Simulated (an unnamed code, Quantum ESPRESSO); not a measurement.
# Y(0001), 4 layers: capacitance across a vacuum gap, part 2 of 5

Wanted: the capacitance of Y(0001), 4 layers by the effective screening medium.

Quantum ESPRESSO 7.5; plane-wave DFT, PBEsol, GBRV ultrasoft pseudopotentials; geometry by the unnamed code with PAW datasets.

So far. Step 2 (Geometry from the unnamed code): The relaxation lowers the energy by 2 meV an atom. Held were the atoms numbered 1 and 2; the forces quoted are those on the free ones.

**3. Ground state: charge -0.0346 e**

ESM with bc3 puts vacuum below and a metal electrode at the cell's upper end, z = c/2, which holds the counter charge and sets the zero of potential. tot_charge counts missing electrons, so a negative value adds electrons. The energies and forces that the log prints for charged cells are not used here.

Level of this step: plane-wave DFT, PBEsol, GBRV ultrasoft pseudopotentials (Quantum ESPRESSO 7.5).

The input, q0.in:

```
&control
  prefix = 'q0'
  outdir = './out'
  pseudo_dir = './pseudo'
  calculation = 'scf'
  tprnfor = .true.
/
&system
  ibrav = 0
  nat = 4
  ntyp = 1
  ecutwfc = 40
  ecutrho = 200
  occupations = 'smearing'
  smearing = 'mv'
  degauss = 0.02
  assume_isolated = 'esm'
  esm_bc = 'bc3'
  tot_charge = -0.0346
/
&electrons
  conv_thr = 1e-08
  mixing_beta = 0.4
  electron_maxstep = 120
  mixing_mode = 'local-TF'
/
ATOMIC_SPECIES
  Y   88.9058  y_pbesol_v1.4.uspp.F.UPF
CELL_PARAMETERS angstrom
  3.64999999999238 0.00000000000000 0.00000000000000
  1.82499999999619 3.16099272380660 0.00000000000000
  0.00000000000000 0.00000000000000 23.60122500000000
ATOMIC_POSITIONS crystal
  Y   0.666666666667 0.666666666667 -0.117190596783
  Y   0.000000000000 0.000000000000 0.004289326417
  Y   0.666666666667 0.666666666667 0.126878134243
  Y   -0.000000000000 0.000000000000 0.244302642874
K_POINTS automatic
  6 6 1 0 0 0
```

Started as:

```console
> OMP_NUM_THREADS=1 mpirun -n 4 pw.x -nk 2 -in q0.in > q0.out
```

What it wrote:

```text
Program PWSCF v.7.5 starts
[citation notice left out]

     Parallel version (MPI & OpenMP), running on       4 processor cores
     Number of MPI processes:                 4
     Threads/MPI process:                     1

     MPI processes distributed on     1 nodes
[...]
Current dimensions of program PWSCF are:
     Max number of different atomic species (ntypx) = 10
     Max number of k-points (npk) =  40000
     Max angular momentum in pseudopotentials (lmaxx) =  4
     Message from routine setup:
     using ibrav=0 with symmetry is DISCOURAGED, use correct ibrav instead

     K-points division:     npool     =       2
     R & G space division:  proc/nbgrp/npool/nimage =       2
     Subspace diagonalization in iterative solution of the eigenvalue problem:
     a serial algorithm will be used

     Parallelization info
     --------------------
     sticks:   dense  smooth     PW     G-vecs:    dense   smooth      PW
     Min         324     258     81                43846    31325    5270
     Max         325     259     82                43871    31326    5275
     Sum         649     517    163                87717    62651   10545

     Using Slab Decomposition

     bravais-lattice index     =            0
     lattice parameter (alat)  =       6.8975  a.u.
     unit-cell volume          =    1837.5853 (a.u.)^3
     number of atoms/cell      =            4
     number of atomic types    =            1
     number of electrons       =        44.03
     number of Kohn-Sham states=           26
     kinetic-energy cutoff     =      40.0000  Ry
     charge density cutoff     =     200.0000  Ry
     scf convergence threshold =      1.0E-08
     mixing beta               =       0.4000
     number of iterations used =            8  local-TF  mixing
     Exchange-correlation= SLA  PW   PSX  PSC
                           (   1   4  10   8   0   0   0)

     Effective Screening Medium Method
     =================================
     Boundary Conditions: Vacuum-Slab-Metal
     total charge in unit cell        =  -0.0346
     grid points for fit at edges     =        4

     celldm(1)=   6.897500  celldm(2)=   0.000000  celldm(3)=   0.000000
     celldm(4)=   0.000000  celldm(5)=   0.000000  celldm(6)=   0.000000

     crystal axes: (cart. coord. in units of alat)
               a(1) = (   1.000000   0.000000   0.000000 )
               a(2) = (   0.500000   0.866025   0.000000 )
               a(3) = (   0.000000   0.000000   6.466089 )

     reciprocal axes: (cart. coord. in units 2 pi/alat)
               b(1) = (  1.000000 -0.577350  0.000000 )
               b(2) = (  0.000000  1.154701  0.000000 )
               b(3) = (  0.000000  0.000000  0.154653 )

     PseudoPot. # 1 for Y  read from file:
     ./pseudo/y_pbesol_v1.4.uspp.F.UPF
     Pseudo is Ultrasoft + core correction, Zval = 11.0
     Generated by new atomic code, or converted to UPF format
     Using radial grid of  885 points,  6 beta functions with:
                l(1) =   0
                l(2) =   0
                l(3) =   1
                l(4) =   1
                l(5) =   2
                l(6) =   2
     Q(r) pseudized with  8 coefficients,  rinner =    1.200   1.200   1.200
                                                       1.200   1.200

     atomic species   valence    mass     pseudopotential
     Y                11.00    88.90580     Y ( 1.00)

      6 Sym. Ops. (no inversion) found

   Cartesian axes

     site n.     atom                  positions (alat units)
         1        Y      tau(   1) = (   1.0000000   0.5773503  -0.7577648  )
         2        Y      tau(   2) = (   0.0000000   0.0000000   0.0277352  )
         3        Y      tau(   3) = (   1.0000000   0.5773503   0.8204053  )
         4        Y      tau(   4) = (   0.0000000   0.0000000   1.5796826  )

     number of k points=     7  Marzari-Vanderbilt smearing, width (Ry)=  0.0200
                       cart. coord. in units 2pi/alat
        k(    1) = (   0.0000000   0.0000000   0.0000000), wk =   0.0555556
        k(    2) = (   0.0000000   0.1924501   0.0000000), wk =   0.3333333
        k(    3) = (   0.0000000   0.3849002   0.0000000), wk =   0.3333333
        k(    4) = (   0.0000000  -0.5773503   0.0000000), wk =   0.1666667
        k(    5) = (   0.1666667   0.2886751   0.0000000), wk =   0.3333333
        k(    6) = (   0.1666667  -0.6735753   0.0000000), wk =   0.6666667
        k(    7) = (   0.3333333  -0.5773503   0.0000000), wk =   0.1111111

     Dense  grid:    87717 G-vectors     FFT dimensions: (  32,  32, 216)

     Smooth grid:    62651 G-vectors     FFT dimensions: (  27,  27, 180)

     Initial potential from superposition of free atoms

     starting charge      43.9835, renormalised to      44.0346

     negative rho (up, down):  2.925E-04 0.000E+00
     Starting wfcs are   52 randomized atomic wfcs

     Self-consistent Calculation

     iteration #  1     ecut=    40.00 Ry     beta= 0.40
     Davidson diagonalization with overlap
     ethr =  1.00E-02,  avg # of iterations =  1.0

     negative rho (up, down):  1.479E-03 0.000E+00

     total energy              =    -370.40251179 Ry
     estimated scf accuracy    <      12.01082643 Ry

     iteration #  2     ecut=    40.00 Ry     beta= 0.40
[...]
negative rho (up, down):  2.186E-07 0.000E+00

[...]
total energy              =    -370.47455184 Ry
     estimated scf accuracy    <       1.79612212 Ry

     iteration #  3     ecut=    40.00 Ry     beta= 0.40
[...]
total energy              =    -370.36924531 Ry
     estimated scf accuracy    <       1.04569037 Ry

     iteration #  4     ecut=    40.00 Ry     beta= 0.40
[...]
total energy              =    -370.41690941 Ry
     estimated scf accuracy    <       0.89596202 Ry

     iteration #  5     ecut=    40.00 Ry     beta= 0.40
[...]
total energy              =    -370.37865072 Ry
     estimated scf accuracy    <       0.99634697 Ry

     iteration #  6     ecut=    40.00 Ry     beta= 0.40
[...]
negative rho (up, down):  5.225E-05 0.000E+00

[...]
total energy              =    -370.26972040 Ry
     estimated scf accuracy    <       1.91815478 Ry

     iteration #  7     ecut=    40.00 Ry     beta= 0.40
[...]
c_bands:  1 eigenvalues not converged
     c_bands:  5 eigenvalues not converged
     c_bands:  3 eigenvalues not converged
[...]
total energy              =    -370.28162448 Ry
     estimated scf accuracy    <      18.02764915 Ry

     iteration #  8     ecut=    40.00 Ry     beta= 0.40
[...]
total energy              =    -370.45259554 Ry
     estimated scf accuracy    <       2.70469935 Ry

     iteration #  9     ecut=    40.00 Ry     beta= 0.40
[...]
negative rho (up, down):  9.400E-08 0.000E+00

[...]
total energy              =    -370.55025817 Ry
     estimated scf accuracy    <       2.04625423 Ry

     iteration # 10     ecut=    40.00 Ry     beta= 0.40
[...]
negative rho (up, down):  5.911E-08 0.000E+00

[...]
total energy              =    -370.56772138 Ry
     estimated scf accuracy    <       5.72471720 Ry

     iteration # 11     ecut=    40.00 Ry     beta= 0.40
[...]
total energy              =    -370.56338256 Ry
     estimated scf accuracy    <       5.65682054 Ry

     iteration # 12     ecut=    40.00 Ry     beta= 0.40
[...]
total energy              =    -370.49241147 Ry
     estimated scf accuracy    <       6.98941958 Ry

[... 48 further iterations ...]
     iteration # 61     ecut=    40.00 Ry     beta= 0.40
[...]
negative rho (up, down):  1.034E-04 0.000E+00

[...]
total energy              =    -370.51509605 Ry
     estimated scf accuracy    <       0.00000003 Ry

     iteration # 62     ecut=    40.00 Ry     beta= 0.40
[...]
negative rho (up, down):  1.033E-04 0.000E+00

[...]
total energy              =    -370.51509532 Ry
     estimated scf accuracy    <       0.00000004 Ry

     iteration # 63     ecut=    40.00 Ry     beta= 0.40
[...]
negative rho (up, down):  1.028E-04 0.000E+00

[...]
total energy              =    -370.51509578 Ry
     estimated scf accuracy    <       0.00000003 Ry

     iteration # 64     ecut=    40.00 Ry     beta= 0.40
[...]
negative rho (up, down):  1.030E-04 0.000E+00

[...]
total energy              =    -370.51509085 Ry
     estimated scf accuracy    <       0.00000003 Ry

     iteration # 65     ecut=    40.00 Ry     beta= 0.40
[...]
negative rho (up, down):  1.034E-04 0.000E+00

[...]
total energy              =    -370.51509004 Ry
     estimated scf accuracy    <       0.00000004 Ry

     iteration # 66     ecut=    40.00 Ry     beta= 0.40
[...]
negative rho (up, down):  1.013E-04 0.000E+00

[...]
total energy              =    -370.51509700 Ry
     estimated scf accuracy    <       0.00000003 Ry

     iteration # 67     ecut=    40.00 Ry     beta= 0.40
[...]
negative rho (up, down):  1.021E-04 0.000E+00

[...]
total energy              =    -370.51509143 Ry
     estimated scf accuracy    <       0.00000006 Ry

     iteration # 68     ecut=    40.00 Ry     beta= 0.40
[...]
negative rho (up, down):  1.045E-04 0.000E+00

[...]
total energy              =    -370.51509236 Ry
     estimated scf accuracy    <       0.00000003 Ry

     iteration # 69     ecut=    40.00 Ry     beta= 0.40
[...]
negative rho (up, down):  1.039E-04 0.000E+00

[...]
total energy              =    -370.51508810 Ry
     estimated scf accuracy    <       0.00000003 Ry

     iteration # 70     ecut=    40.00 Ry     beta= 0.40
[...]
negative rho (up, down):  1.043E-04 0.000E+00

[...]
End of self-consistent calculation

          k = 0.0000 0.0000 0.0000 (  7715 PWs)   bands (ev):

   -44.7735 -44.6785 -44.2071 -44.1078 -24.8679 -24.7851 -24.5597 -24.5597
   -24.4753 -24.4753 -24.3095 -24.0282 -24.0282 -24.0274 -23.9292 -23.9292
    -6.0805  -5.4663  -4.5766  -3.7664  -1.6700  -1.5305  -0.9265  -0.5089
    -0.1181  -0.1069

          k = 0.0000 0.1925 0.0000 (  7784 PWs)   bands (ev):

   -44.7650 -44.6698 -44.1979 -44.0999 -24.8499 -24.7664 -24.6551 -24.5814
   -24.5733 -24.4974 -24.2950 -24.1278 -24.0515 -24.0265 -24.0073 -23.9485
    -5.5250  -4.9301  -4.0625  -3.2518  -1.6471  -1.5040  -1.3679  -0.8107
    -0.7573  -0.5997

          k = 0.0000 0.3849 0.0000 (  7866 PWs)   bands (ev):

   -44.7478 -44.6523 -44.1796 -44.0843 -24.8400 -24.8136 -24.7631 -24.7260
   -24.6244 -24.5412 -24.3246 -24.2733 -24.1372 -24.0973 -24.0401 -23.9871
    -4.2117  -3.7822  -3.1721  -2.6056  -2.0513  -1.8740  -1.6838  -1.3464
    -1.2780  -0.5909

          k = 0.0000-0.5774 0.0000 (  7838 PWs)   bands (ev):

   -44.7391 -44.6435 -44.1703 -44.0764 -24.9255 -24.8485 -24.8020 -24.7158
   -24.6457 -24.5628 -24.3942 -24.3213 -24.1489 -24.1198 -24.0604 -24.0063
    -3.3555  -3.2696  -3.0547  -2.9000  -2.2763  -1.9255  -1.7612  -1.1837
    -1.0456  -0.3751

          k = 0.1667 0.2887 0.0000 (  7835 PWs)   bands (ev):

   -44.7521 -44.6566 -44.1842 -44.0882 -24.8251 -24.7738 -24.7413 -24.6921
   -24.6326 -24.5501 -24.2944 -24.2285 -24.1331 -24.0787 -24.0311 -23.9953
    -4.5546  -4.0262  -3.2437  -2.4694  -1.8623  -1.8277  -1.5669  -1.4722
    -1.3814  -0.5416

          k = 0.1667-0.6736 0.0000 (  7873 PWs)   bands (ev):

   -44.7391 -44.6435 -44.1703 -44.0764 -24.8799 -24.8028 -24.7992 -24.7122
   -24.6952 -24.6139 -24.3537 -24.2881 -24.1812 -24.1366 -24.0557 -24.0426
    -3.2477  -3.0162  -2.6980  -2.3631  -2.1011  -1.8479  -1.7210  -1.4203
    -1.3011  -0.7995

[...]
the Fermi energy is    -1.6762 ev

!    total energy              =    -370.51508217 Ry
     estimated scf accuracy    <          4.1E-10 Ry
     smearing contrib. (-TS)   =      -0.00444634 Ry
     internal energy E=F+TS    =    -370.51063583 Ry

     The total energy is F=E-TS. E is the sum of the following terms:
     one-electron contribution =  -18876.22368351 Ry
     hartree contribution      =    9430.59192661 Ry
     xc contribution           =    -108.45093083 Ry
     ewald contribution        =    9183.57205189 Ry

     convergence has been achieved in  70 iterations

     negative rho (up, down):  1.043E-04 0.000E+00

     Forces acting on atoms (cartesian axes, Ry/au):

     atom    1 type  1   force =     0.00000000    0.00000000    0.01239137
     atom    2 type  1   force =     0.00000000    0.00000000   -0.00661142
     atom    3 type  1   force =     0.00000000    0.00000000   -0.00053199
     atom    4 type  1   force =     0.00000000    0.00000000   -0.00551492

     Total force =     0.015098     Total SCF correction =     0.000108

[...]
=------------------------------------------------------------------------------=
   JOB DONE.
=------------------------------------------------------------------------------=
[...]
```

Read from the output:

- Fermi energy: -1.676 eV
- slope of the potential below: -0.003049 eV/Å
- vacuum line at the lower end of the cell, over the Fermi level: 3.369 eV
- slope of the potential above: -0.5410 eV/Å
- vacuum line at the upper end of the cell, over the Fermi level: 1.675 eV

Electrostatic potential energy of an electron; zero at the Fermi level. Table of potential energy, planar mean by z:

| z (Å) | potential energy, planar mean (eV) |
| --- | --- |
| -11.5 | 3.37 |
| -11.0 | 3.37 |
| -10.5 | 3.37 |
| -10.0 | 3.37 |
| -9.5 | 3.37 |
| -9.0 | 3.36 |
| -8.5 | 3.36 |
| -8.0 | 3.36 |
| -7.5 | 3.36 |
| -7.0 | 3.35 |
| -6.5 | 3.33 |
| -6.0 | 3.29 |
| -5.5 | 3.17 |
| -5.0 | 2.83 |
| -4.5 | 1.99 |
| -4.0 | -0.00240 |
| -3.5 | -5.42 |
| -3.0 | -17.9 |
| -2.5 | -17.0 |
| -2.0 | -3.85 |
| -1.5 | 0.781 |
| -1.0 | 0.0458 |
| -0.5 | -7.60 |
| 0.0 | -19.4 |
| 0.5 | -13.4 |
| 1.0 | -1.92 |
| 1.5 | 0.900 |
| 2.0 | -0.936 |
| 2.5 | -10.6 |
| 3.0 | -19.6 |
| 3.5 | -10.2 |
| 4.0 | -0.747 |
| 4.5 | 0.576 |
| 5.0 | -3.83 |
| 5.5 | -16.9 |
| 6.0 | -17.9 |
| 6.5 | -5.46 |
| 7.0 | 0.0920 |
| 7.5 | 2.10 |
| 8.0 | 2.89 |
| 8.5 | 3.10 |
| 9.0 | 3.04 |
| 9.5 | 2.86 |
| 10.0 | 2.63 |
| 10.5 | 2.37 |
| 11.0 | 2.11 |
| 11.5 | 1.84 |

The run needed 70 iterations to bring the estimated error under 1e-08 Ry.

Inside the slab this potential holds the local part of the pseudopotentials, which can be repulsive at the nuclei; only its value in the vacuum has a meaning of its own.

Gauss's law asks for a slope of 180.95 q/A = -0.543 eV/Å in the gap; the run gives -0.541.

**4. Self-consistent run: charge -0.0173 e**

The charge is stepped; where the run before has converged, its density is the start.

q1.in is the input of step 3 with these lines changed:

```diff
@@ -1,3 +1,3 @@
 &control
-  prefix = 'q0'
+  prefix = 'q1'
   outdir = './out'
@@ -18,3 +18,3 @@
   esm_bc = 'bc3'
-  tot_charge = -0.0346
+  tot_charge = -0.0173
 /
@@ -25,2 +25,3 @@
   mixing_mode = 'local-TF'
+  startingpot = 'file'
 /
```

Started as:

```console
> cp -r out/q0.save out/q1.save
> OMP_NUM_THREADS=1 mpirun -n 4 pw.x -nk 2 -in q1.in > q1.out
```

What it wrote:

```text
[banner, memory and clock lines left out]
Program PWSCF v.7.5 starts
[...]
Message from routine setup:
[...]
number of electrons       =        44.02
     number of Kohn-Sham states=           26
     kinetic-energy cutoff     =      40.0000  Ry
     charge density cutoff     =     200.0000  Ry
[...]
number of k points=     7  Marzari-Vanderbilt smearing, width (Ry)=  0.0200
[...]
Dense  grid:    87717 G-vectors     FFT dimensions: (  32,  32, 216)
[...]
The initial density is read from file :
[...]
negative rho (up, down):  1.043E-04 0.000E+00
     Starting wfcs are   52 randomized atomic wfcs
[...]
negative rho (up, down):  2.649E-03 0.000E+00
[...]
estimated scf accuracy    <       6.34701443 Ry
[...]
negative rho (up, down):  9.290E-04 0.000E+00
[...]
estimated scf accuracy    <       0.32938430 Ry
[...]
negative rho (up, down):  5.884E-07 0.000E+00
[...]
estimated scf accuracy    <       0.16921466 Ry
[...]
negative rho (up, down):  1.601E-07 0.000E+00
[...]
estimated scf accuracy    <       0.03935363 Ry
[...]
negative rho (up, down):  8.132E-08 0.000E+00
[...]
estimated scf accuracy    <       0.03028817 Ry
[...]
negative rho (up, down):  7.432E-08 0.000E+00
[...]
estimated scf accuracy    <       0.01080835 Ry
[...]
negative rho (up, down):  9.771E-07 0.000E+00
[...]
estimated scf accuracy    <       0.04983325 Ry
[...]
estimated scf accuracy    <       0.04193381 Ry
[...]
estimated scf accuracy    <       0.17084114 Ry
[...]
estimated scf accuracy    <       0.14241805 Ry
[...]
estimated scf accuracy    <       0.37512376 Ry
[...]
negative rho (up, down):  3.643E-08 0.000E+00
[...]
estimated scf accuracy    <       0.40857503 Ry
[...]
negative rho (up, down):  1.100E-04 0.000E+00
[...]
estimated scf accuracy    <       0.00000110 Ry
[...]
negative rho (up, down):  1.080E-04 0.000E+00
[...]
estimated scf accuracy    <       0.00000218 Ry
[...]
negative rho (up, down):  1.191E-04 0.000E+00
[...]
estimated scf accuracy    <       0.00000124 Ry
[...]
negative rho (up, down):  1.268E-04 0.000E+00
[...]
estimated scf accuracy    <       0.00000022 Ry
[...]
negative rho (up, down):  1.268E-04 0.000E+00
[...]
estimated scf accuracy    <       0.00000051 Ry
[...]
negative rho (up, down):  1.262E-04 0.000E+00
[...]
estimated scf accuracy    <       0.00000052 Ry
[...]
negative rho (up, down):  1.260E-04 0.000E+00
[...]
estimated scf accuracy    <       0.00000030 Ry
[...]
negative rho (up, down):  1.259E-04 0.000E+00
[...]
estimated scf accuracy    <       0.00000008 Ry
[...]
negative rho (up, down):  1.254E-04 0.000E+00
[...]
estimated scf accuracy    <       0.00000001 Ry
[...]
negative rho (up, down):  1.255E-04 0.000E+00
[...]
the Fermi energy is    -2.4729 ev
!    total energy              =    -370.51089187 Ry
     estimated scf accuracy    <          6.8E-09 Ry
     smearing contrib. (-TS)   =      -0.00433280 Ry
     internal energy E=F+TS    =    -370.50655907 Ry
[...]
one-electron contribution =  -18873.63190070 Ry
     hartree contribution      =    9428.00118053 Ry
     xc contribution           =    -108.44789080 Ry
     ewald contribution        =    9183.57205189 Ry
     convergence has been achieved in  49 iterations
     negative rho (up, down):  1.255E-04 0.000E+00
[...]
Total force =     0.015228     Total SCF correction =     0.000111
[...]
```

Numbers from this step:

| Item | Value |
| --- | --- |
| Fermi energy | -2.473 eV |
| vacuum line at the lower end of the cell, over the Fermi level | 3.362 eV |
| slope of the potential above | -0.2706 eV/Å |
| vacuum line at the upper end of the cell, over the Fermi level | 2.473 eV |

The electrode's potential over the Fermi level goes from 1.675 to 2.473 eV, the far face's from 3.369 to 3.362 eV.

(Part 2 of 5 ends here.)

[Logs are printed without paths, hosts, clocks, repeated set-up lines and the standing remarks that a program may print on its own settings, such as how far it seeks lower states.]

[Hosts, paths, dates, database ids (printed as entryN), source tags and the programs' standing remarks are cut or masked in the printed files.]

[Maps of the electrostatic potential energy from the unnamed code leave out the sawtooth potential of an applied field or a dipole correction, so their vacuum need not be flat; planar profiles and work functions include it.]
